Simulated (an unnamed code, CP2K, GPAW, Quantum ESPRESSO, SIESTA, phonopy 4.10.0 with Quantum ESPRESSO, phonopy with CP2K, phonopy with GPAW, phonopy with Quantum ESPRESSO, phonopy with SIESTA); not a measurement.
**TaBi (Pm-3m): zone-centre modes from displaced atoms**

Wanted: relaxed cell and Γ modes of TaBi (Pm-3m), from more than one program.

Method: DFT LDA, scalar-relativistic, plane waves, JTH PAW pseudopotentials (first level), in Quantum ESPRESSO 7.5.

The structure was built from a prototype and need not be the compound's stable phase.

**1. Set-up**

Symmetry: Pm-3m, No. 221, cubic system. Conventional cell: a = 3.597 Å, b = 3.597 Å, c = 3.597 Å, α = 90.00°, β = 90.00°, γ = 90.00°. Bi has 8 Ta at 3.12 Å nearest. Ta has 8 Bi at 3.12 Å nearest. Farther neighbours are not listed.

**2. A first look**

A cheap run with smearing and empty bands tells whether the crystal has a gap, which sets the smearing width and the k meshes later on.

This step: DFT LDA, scalar-relativistic, plane waves, PAW; PAW set soft_1 (unnamed code).

Contents of input.yaml:

```yaml
crystal:
  lattice:
    - [3.5972716, 0.0, 0.0]
    - [0.0, 3.5972716, 0.0]
    - [0.0, 0.0, 3.5972716]
  atoms:
    - { symbol: Bi, position: [0.0, 0.0, 0.0] }
    - { symbol: Ta, position: [0.5, 0.5, 0.5] }
kpoints:
  mp_grid: { grid: [6, 6, 6] }
hamiltonian:
  xc: lda
  pseudopotentials: { kind: paw, paw: { folder: soft_1 }, xc_functional: pbe }
scf:
  occupations: { method: gaussian, width: 0.1 }
output:
  forces: true
  stress: true
  eigenvalues: true
```

The run is started by

```bash
dft run input.yaml --threads 4 --pin off --max-ram 9216MiB --backend cpu --events-out ev --progress --plain --runs-dir out
```

Numbers of over 12 decimals in the logs are rounded to 6 here.

Output:

```text
Engine: dft, x86_64-unknown-linux-gnu
Pseudopotentials: kind: paw
Pseudopotential: Bi, paw, valence charge 15, recommended cutoff 420 eV (normal), soft_1/Bi.paw
Pseudopotential: Ta, paw, valence charge 13, recommended cutoff 420 eV (normal), soft_1/Ta.paw
Functional definition: SPW92
  exchange = slater_x
  correlation = pw_c
Crystal: 2 atoms, lattice volume = 46.550 Å³
Basis set: ecut = 420 eV, 925 PW (Γ)
Bands: 18, of which v1, the nominal top of the filled ones, is band 14 counted from 1 (13 counted from 0)
Symmetry: 48 space group operations
Space group: Pm-3m (ITA 221), of the structure as read, at distance tolerance 3.6e-5 Å
k-points: 20 of 216
Non-local potential: Bi, projectors of the file, l = 0: 2, l = 1: 2, l = 2: 2, l = 3: 1
Non-local potential: Ta, projectors of the file, l = 0: 3, l = 1: 2, l = 2: 2, l = 3: 1
[...]
E_ewald      = -2863.400166
  E_core_change = 0.254176  (= ΣΔE_core)
  E_smearing   = -0.002165  (= −TS)
  E_closure    = 0.000000  (closes the sum)
  Σ components = -21769.915061   (vs F -21769.915061, Δ=0.00e0)
--- Forces (eV/Å), atoms counted from 1 ---
  atom   1  Bi    -0.00000000     0.00000000    -0.00000000
  atom   2  Ta     0.00000000    -0.00000000    -0.00000000
  max |Σ_I F_I| component: 5.40e-29 eV/Å
--- Stress (GPa, compression-positive) ---
      -13.699020       0.000000       0.000000
        0.000000     -13.699020       0.000000
        0.000000       0.000000     -13.699020
  P = ⅓ Tr σ = -13.6990 GPa (-136.990 kbar)
--- Band table (eV; the first three rows and the last of 20) ---
  k-point 0: bands = [... 10 lower, 13.4320, 13.4320, 15.8486, 15.8486, 15.8486, 16.6042, 16.6042, 16.6042]
  k-point 1: bands = [... 10 lower, 12.1835, 13.5119, 14.8531, 14.8531, 14.9707, 16.5987, 17.9403, 17.9403]
  k-point 2: bands = [... 10 lower, 9.6736, 13.6849, 14.0029, 14.0029, 16.2697, 16.5874, 19.8695, 19.8695]
  k-point 19: bands = [... 10 lower, 10.5606, 10.5606, 10.5606, 17.6547, 17.6547, 17.6547, 17.9163, 17.9163]
[key lines of the parts left out:]
SCF converged after 7 iterations
Free energy (F): -21769.915061 eV
Fermi energy:    15.279386 eV
```

The job ended after 1.3 s (4 threads of AMD EPYC (Zen 3), shared host; peak memory 0.33 GiB).

Numbers from this step:

* pressure: -13.70 GPa
* volume per atom: 23.28 Å³
* gap on the k-mesh: 0 eV

No gap opens on this mesh, so smearing is kept; the start stands at -14 GPa.

**3. The level's own cell, Quantum ESPRESSO LDA**

A level has its own equilibrium cell, which is sought here; levels that aren't relaxed below take the first one's cell. Plane waves with JTH PAW potentials: the basis doesn't move with the atoms and converges with the cutoff.

This step: DFT LDA, scalar-relativistic, plane waves, JTH PAW pseudopotentials (Quantum ESPRESSO 7.5).

Contents of relax.py:

```python
import os
import numpy as np
from ase.io import read, write
from ase.calculators.espresso import Espresso, EspressoProfile
from ase.constraints import FixSymmetry
from ase.optimize import BFGS
from ase.filters import FrechetCellFilter

def calculator(label):
    return Espresso(profile=EspressoProfile(command='mpirun -n 4 pw.x -nk 4', pseudo_dir=os.path.abspath('pseudo')), directory=label,
                    pseudopotentials={'Bi': 'Bi.upf', 'Ta': 'Ta.upf'}, kpts=(12, 12, 12),
                    input_data=dict(ecutwfc=54.0, ecutrho=270.0, occupations='smearing', smearing='fd', degauss=0.00735, conv_thr=1e-10,
                                    mixing_beta=0.7, electron_maxstep=200, tprnfor=True, tstress=True, disk_io='none'))

atoms = read('POSCAR')
atoms.set_constraint(FixSymmetry(atoms, symprec=1e-3))
atoms.calc = calculator('relax')
opt = BFGS(FrechetCellFilter(atoms), trajectory='relax.traj')
if not opt.run(fmax=0.002, steps=80):
    raise RuntimeError('relaxation not converged')
print('cell', atoms.cell.cellpar().round(4), 'volume per atom', round(atoms.get_volume() / len(atoms), 4))
```

Contents of POSCAR:

```
Bi Ta
 1.0000000000000000
     3.5972716000000000    0.0000000000000000    0.0000000000000000
     0.0000000000000000    3.5972716000000000    0.0000000000000000
     0.0000000000000000    0.0000000000000000    3.5972716000000000
 Bi  Ta 
   1   1
Direct
  0.0000000000000000  0.0000000000000000  0.0000000000000000
  0.4999999999999999  0.4999999999999999  0.4999999999999999
```

The run is started by

```bash
python relax.py
```

Output:

```text
[clock times left out]
Step          Energy          fmax
BFGS:    0   -21663.771319        2.095297
BFGS:    1   -21663.928114        1.487928
BFGS:    2   -21664.049594        0.370155
BFGS:    3   -21664.058942        0.045070
BFGS:    4   -21664.058794        0.001139
cell [ 3.4386  3.4386  3.4386 90.     90.     90.    ] volume per atom 20.3284
```

The steps of the relaxation:

```csv
step,energy less that of the first step (eV),volume (Å³)
1,0.0000,46.55
2,-0.1568,44.51
3,-0.2783,39.87
4,-0.2876,40.75
5,-0.2875,40.66
```

```csv
"conventional cell, symmetrised",before,after,change
a (Å),3.597,3.439,-4.4 %
b (Å),3.597,3.439,-4.4 %
c (Å),3.597,3.439,-4.4 %
volume (Å³/atom),23.28,20.33,-12.7 %
```

The relaxed structure:

```
Bi Ta
1.0
     3.43857    0.00000    0.00000
     0.00000    3.43857    0.00000
     0.00000    0.00000    3.43857
Bi Ta
1 1
Direct
  0.00000 0.00000 0.00000
  0.50000 0.50000 0.50000
```

Worked out from the results:

* volume per atom: 20.33 Å³

The cutoff is raised for this step, since the stress converges more slowly than the forces and a low one would shrink the cell.

**4. Forces on displaced atoms, Quantum ESPRESSO LDA (own cell)**

At the zone centre all cells move alike, so single atoms of the unit cell are moved, by 0.02 Å along the few directions that symmetry leaves unlike.

Contents of forces.py:

```python
import os
import numpy as np
from ase.io import read, write
from ase.calculators.espresso import Espresso, EspressoProfile
from glob import glob

def calculator(label):
    return Espresso(profile=EspressoProfile(command='mpirun -n 4 pw.x -nk 4', pseudo_dir=os.path.abspath('pseudo')), directory=label,
                    pseudopotentials={'Bi': 'Bi.upf', 'Ta': 'Ta.upf'}, kpts=(12, 12, 12),
                    input_data=dict(ecutwfc=40.0, ecutrho=200.0, occupations='smearing', smearing='fd', degauss=0.00735, conv_thr=1e-10,
                                    mixing_beta=0.7, electron_maxstep=200, tprnfor=True, tstress=False, disk_io='none'))

forces = []
for name in sorted(glob('POSCAR-*')):
    atoms = read(name, format='vasp')
    atoms.calc = calculator(name.replace('POSCAR', 'disp'))
    forces.append(atoms.get_forces())
    print(name, 'energy', round(atoms.get_potential_energy(), 6), 'eV  largest force', round(float(abs(forces[-1]).max()), 5), 'eV/A', flush=True)
np.save('forces.npy', np.array(forces))
```

Contents of POSCAR:

```
Bi Ta
 1.0000000000000000
     3.4385707999999995    0.0000000000000000    0.0000000000000000
     0.0000000000000000    3.4385707999999995    0.0000000000000000
     0.0000000000000000    0.0000000000000000    3.4385707999999995
 Bi  Ta 
   1   1
Direct
  0.0000000000000000  0.0000000000000000  0.0000000000000000
  0.5000000000000000  0.5000000000000000  0.5000000000000000
```

Contents of displace.py:

```python
import phonopy
from phonopy.interface.calculator import read_crystal_structure, write_supercells_with_displacements

cell, info = read_crystal_structure('POSCAR', interface_mode='vasp')
ph = phonopy.Phonopy(cell, supercell_matrix=[1, 1, 1], primitive_matrix='P')
ph.generate_displacements(distance=0.02)
write_supercells_with_displacements('vasp', ph.supercell, ph.supercells_with_displacements)
ph.save('phonopy_disp.yaml')
print(len(ph.supercells_with_displacements), 'displaced supercells of', len(ph.supercell), 'atoms')
```

The run is started by

```bash
python displace.py
python forces.py
```

Output:

```text
POSCAR-001 energy -21664.013643 eV  largest force 0.13442 eV/A
POSCAR-002 energy -21664.013643 eV  largest force 0.13436 eV/A
```

The largest force component is 0.13 eV/Å. The forces are taken at 40 Ry, well under the cutoff of the relaxation, so they carry a larger basis error.

**5. Force constants by phonopy, Quantum ESPRESSO LDA (own cell)**

Forces over shifts give the constants, symmetry fills in the rest, and the drift of the forces is removed so that the acoustic modes vanish at Γ.

Contents of phonons.py:

```python
import numpy as np
import phonopy

ph = phonopy.load('phonopy_disp.yaml', produce_fc=False, is_nac=False)
f = np.load('forces.npy')
ph.forces = f - f.mean(axis=1, keepdims=True)
ph.produce_force_constants()
ph.symmetrize_force_constants()
ph.run_qpoints([[0, 0, 0]])
print('THz', np.round(ph.qpoints.frequencies[0], 3))
ph.set_irreps([0, 0, 0], degeneracy_tolerance=0.05)
ph.show_irreps()
```

The run is started by

```bash
python phonons.py
```

Output:

```text
THz [0.    0.    0.    4.115 4.115 4.115]

-------------------------------
  Irreducible representations
-------------------------------
q-point: [0. 0. 0.]
Point group: m-3m
Point group at q-point: m-3m

Original rotation matrices:

     1         2         3         4         5         6
 --------  --------  --------  --------  --------  --------
  1  0  0  -1  0  0   0 -1  0   0  1  0  -1  0  0   1  0  0
  0  1  0   0 -1  0   1  0  0  -1  0  0   0 -1  0   0  1  0
  0  0  1   0  0 -1   0  0  1   0  0 -1   0  0  1   0  0 -1

     7         8         9        10        11        12
 --------  --------  --------  --------  --------  --------
  0  1  0   0 -1  0   1  0  0  -1  0  0   0 -1  0   0  1  0
 -1  0  0   1  0  0   0 -1  0   0  1  0  -1  0  0   1  0  0
  0  0  1   0  0 -1   0  0 -1   0  0  1   0  0 -1   0  0  1

    13        14        15        16        17        18
 --------  --------  --------  --------  --------  --------
 -1  0  0   1  0  0   0  1  0   0 -1  0   0  0  1   0  0 -1
  0  1  0   0 -1  0   1  0  0  -1  0  0   1  0  0  -1  0  0
  0  0 -1   0  0  1   0  0 -1   0  0  1   0  1  0   0 -1  0

    19        20        21        22        23        24
 --------  --------  --------  --------  --------  --------
  0  0  1   0  0 -1   0  0  1   0  0 -1   0  0  1   0  0 -1
  0 -1  0   0  1  0  -1  0  0   1  0  0   0  1  0   0 -1  0
  1  0  0  -1  0  0   0 -1  0   0  1  0  -1  0  0   1  0  0

    25        26        27        28        29        30
 --------  --------  --------  --------  --------  --------
  0  0 -1   0  0  1   0  0 -1   0  0  1   0  0 -1   0  0  1
  1  0  0  -1  0  0   0 -1  0   0  1  0  -1  0  0   1  0  0
  0 -1  0   0  1  0  -1  0  0   1  0  0   0  1  0   0 -1  0

    31        32        33        34        35        36
 --------  --------  --------  --------  --------  --------
  0  0 -1   0  0  1   0  1  0   0 -1  0   1  0  0  -1  0  0
[...]
37        38        39        40        41        42
 --------  --------  --------  --------  --------  --------
[...]
43        44        45        46        47        48
 --------  --------  --------  --------  --------  --------
[...]
Transformation matrix:

 1.000  0.000  0.000
 0.000  1.000  0.000
 0.000  0.000  1.000

Rotation matrices after transformation matrix:

     E         i        C4        S4       C4^2       sgh
 --------  --------  --------  --------  --------  --------
[...]
C4        S4       C4^2       sgh       C2        sgd
 --------  --------  --------  --------  --------  --------
[...]
C4^2       sgh       C2        sgd       C3        S6
 --------  --------  --------  --------  --------  --------
[...]
C2        sgd       C3        S6        C4        S4
 --------  --------  --------  --------  --------  --------
[...]
C3        S6        C2        sgd       C3        S6
 --------  --------  --------  --------  --------  --------
[...]
C4        S4        C3        S6        C4        S4
 --------  --------  --------  --------  --------  --------
[...]
0  1  0   0 -1  0   0  0  1   0  0 -1   0  0  1   0  0 -1
  1  0  0  -1  0  0   1  0  0  -1  0  0   0 -1  0   0  1  0

    C3        S6        C2        sgd       C3        S6
 --------  --------  --------  --------  --------  --------
  0 -1  0   0  1  0  -1  0  0   1  0  0   0 -1  0   0  1  0
  0  0  1   0  0 -1   0  0  1   0  0 -1   0  0 -1   0  0  1
 -1  0  0   1  0  0   0  1  0   0 -1  0   1  0  0  -1  0  0

    C2        sgd       C3        S6        C4        S4
 --------  --------  --------  --------  --------  --------
 -1  0  0   1  0  0   0  1  0   0 -1  0   1  0  0  -1  0  0
  0  0 -1   0  0  1   0  0 -1   0  0  1   0  0 -1   0  0  1
  0 -1  0   0  1  0  -1  0  0   1  0  0   0  1  0   0 -1  0

Character table:

  1 (   0.000): T1u
    ( 3,   0.0) ( 3, 180.0) ( 1,   0.0) ( 1, 180.0) ( 1, 180.0) ( 1,   0.0)
    ( 1,   0.0) ( 1, 180.0) ( 1, 180.0) ( 1,   0.0) ( 1, 180.0) ( 1,   0.0)
    ( 1, 180.0) ( 1,   0.0) ( 1, 180.0) ( 1,   0.0) ( 0,   0.0) ( 0,   0.0)
    ( 1, 180.0) ( 1,   0.0) ( 0,   0.0) ( 0,   0.0) ( 1,   0.0) ( 1, 180.0)
    ( 0,   0.0) ( 0,   0.0) ( 1, 180.0) ( 1,   0.0) ( 0,   0.0) ( 0,   0.0)
    ( 1,   0.0) ( 1, 180.0) ( 0,   0.0) ( 0,   0.0) ( 1,   0.0) ( 1, 180.0)
    ( 0,   0.0) ( 0,   0.0) ( 1, 180.0) ( 1,   0.0) ( 0,   0.0) ( 0,   0.0)
    ( 1, 180.0) ( 1,   0.0) ( 0,   0.0) ( 0,   0.0) ( 1,   0.0) ( 1, 180.0)

  4 (   4.115): T1u
    ( 3,   0.0) ( 3, 180.0) ( 1,   0.0) ( 1, 180.0) ( 1, 180.0) ( 1,   0.0)
    ( 1,   0.0) ( 1, 180.0) ( 1, 180.0) ( 1,   0.0) ( 1, 180.0) ( 1,   0.0)
    ( 1, 180.0) ( 1,   0.0) ( 1, 180.0) ( 1,   0.0) ( 0,   0.0) ( 0,   0.0)
    ( 1, 180.0) ( 1,   0.0) ( 0,   0.0) ( 0,   0.0) ( 1,   0.0) ( 1, 180.0)
    ( 0,   0.0) ( 0,   0.0) ( 1, 180.0) ( 1,   0.0) ( 0,   0.0) ( 0,   0.0)
    ( 1,   0.0) ( 1, 180.0) ( 0,   0.0) ( 0,   0.0) ( 1,   0.0) ( 1, 180.0)
    ( 0,   0.0) ( 0,   0.0) ( 1, 180.0) ( 1,   0.0) ( 0,   0.0) ( 0,   0.0)
    ( 1, 180.0) ( 1,   0.0) ( 0,   0.0) ( 0,   0.0) ( 1,   0.0) ( 1, 180.0)
```

Worked out from the results:

```
highest optical zone-centre mode (no LO-TO term) : 137.3 cm⁻¹
lowest optical zone-centre mode                  : 137.3 cm⁻¹
```

No LO-TO term; unit eigenvectors of the mass-weighted matrix. The modes at Γ (shares of kinetic energy by element, %):

```csv
mode,frequency (cm⁻¹),symmetry,Bi %,Ta %
1,0.0,T1u,54,46
2,0.0,T1u,54,46
3,0.0,T1u,54,46
4,137.3,T1u,46,54
5,137.3,T1u,46,54
6,137.3,T1u,46,54
```

Displacements in mode 4 (137.3 cm⁻¹), the largest set to 1:
```
Bi1  0.00  0.00 -0.87
Ta2  0.00  0.00  1.00
```

The lowest optical mode at Γ lies at 137 cm⁻¹.

**6. The level's own cell, GPAW LDA**

A level has its own equilibrium cell, which is sought here; levels that aren't relaxed below take the first one's cell. Plane waves don't move with the atoms and converge with the cutoff; the PAW setups add fixed atomic parts.

This step: DFT LDA, scalar-relativistic, plane waves, GPAW PAW setups (GPAW 26.7.0).

Contents of relax.py:

```python
import os
import numpy as np
from ase.io import read, write
from gpaw import GPAW, PW, FermiDirac
from ase.constraints import FixSymmetry
from ase.optimize import BFGS
from ase.filters import FrechetCellFilter

def calculator(label):
    return GPAW(mode=PW(650), xc='LDA', kpts={'size': (12, 12, 12), 'gamma': True}, occupations=FermiDirac(0.1),
                convergence={'forces': 1e-4, 'density': 1e-7}, maxiter=200, txt=label + '.txt')

atoms = read('POSCAR')
atoms.set_constraint(FixSymmetry(atoms, symprec=1e-3))
atoms.calc = calculator('relax')
opt = BFGS(FrechetCellFilter(atoms), trajectory='relax.traj')
if not opt.run(fmax=0.002, steps=80):
    raise RuntimeError('relaxation not converged')
print('cell', atoms.cell.cellpar().round(4), 'volume per atom', round(atoms.get_volume() / len(atoms), 4))
```

POSCAR is that of step 4.

The run is started by

```bash
mpirun -n 4 gpaw python relax.py
```

Output:

```text
[clock times left out]
Step          Energy          fmax
BFGS:    0      -15.433535        0.002322
BFGS:    1      -15.433537        0.001401
cell [ 3.4386  3.4386  3.4386 90.     90.     90.    ] volume per atom 20.3294
cell [ 3.4386  3.4386  3.4386 90.     90.     90.    ] volume per atom 20.3294
cell [ 3.4386  3.4386  3.4386 90.     90.     90.    ] volume per atom 20.3294
cell [ 3.4386  3.4386  3.4386 90.     90.     90.    ] volume per atom 20.3294
```

Little changed from the start: no atom moved by 0.005 Å and no cell edge by 0.1 %.

Its volume is that of the first level within 0.05 %. The cutoff is raised for this step, since the stress converges more slowly than the forces and a low one would shrink the cell.

**7. Displaced cells, GPAW LDA (own cell)**

Contents of forces.py:

```python
import os
import numpy as np
from ase.io import read, write
from gpaw import GPAW, PW, FermiDirac
from glob import glob
from ase.parallel import parprint, world

def calculator(label):
    return GPAW(mode=PW(600), xc='LDA', kpts={'size': (12, 12, 12), 'gamma': True}, occupations=FermiDirac(0.1),
                convergence={'forces': 1e-4, 'density': 1e-7}, maxiter=200, txt=label + '.txt')

forces = []
for name in sorted(glob('POSCAR-*')):
    atoms = read(name, format='vasp')
    atoms.calc = calculator(name.replace('POSCAR', 'disp'))
    forces.append(atoms.get_forces())
    parprint(name, 'energy', round(atoms.get_potential_energy(), 6), 'eV  largest force', round(float(abs(forces[-1]).max()), 5), 'eV/A', flush=True)
if world.rank == 0:
    np.save('forces.npy', np.array(forces))
```

Contents of POSCAR:

```
Bi Ta
 1.0000000000000000
     3.4386278000000008    0.0000000000000000    0.0000000000000000
     0.0000000000000000    3.4386278000000008    0.0000000000000000
     0.0000000000000000    0.0000000000000000    3.4386278000000008
 Bi  Ta 
   1   1
Direct
  0.0000000000000000  0.0000000000000000  0.0000000000000000
  0.5000000000000000  0.5000000000000000  0.5000000000000000
```

displace.py is that of step 4.

The run is started by

```bash
python displace.py
mpirun -n 4 gpaw python forces.py
```

Output:

```text
POSCAR-001 energy -15.41094 eV  largest force 0.13161 eV/A
POSCAR-002 energy -15.41094 eV  largest force 0.13161 eV/A
```

Worked out from the results:

```
net force left over, by displaced cell : 0, 0 eV/Å
```

The largest force component is 0.13 eV/Å.

(Part 1 of 3 ends here.)

[Host names and launcher messages were left out of these logs when they were recorded.]

[Logs are printed without paths, hosts, clocks, repeated set-up lines and the standing remarks that a program may print on its own settings, such as how far it seeks lower states.]

[Hosts, paths, dates, database ids (printed as entryN), source tags and the programs' standing remarks are cut or masked in the printed files.]
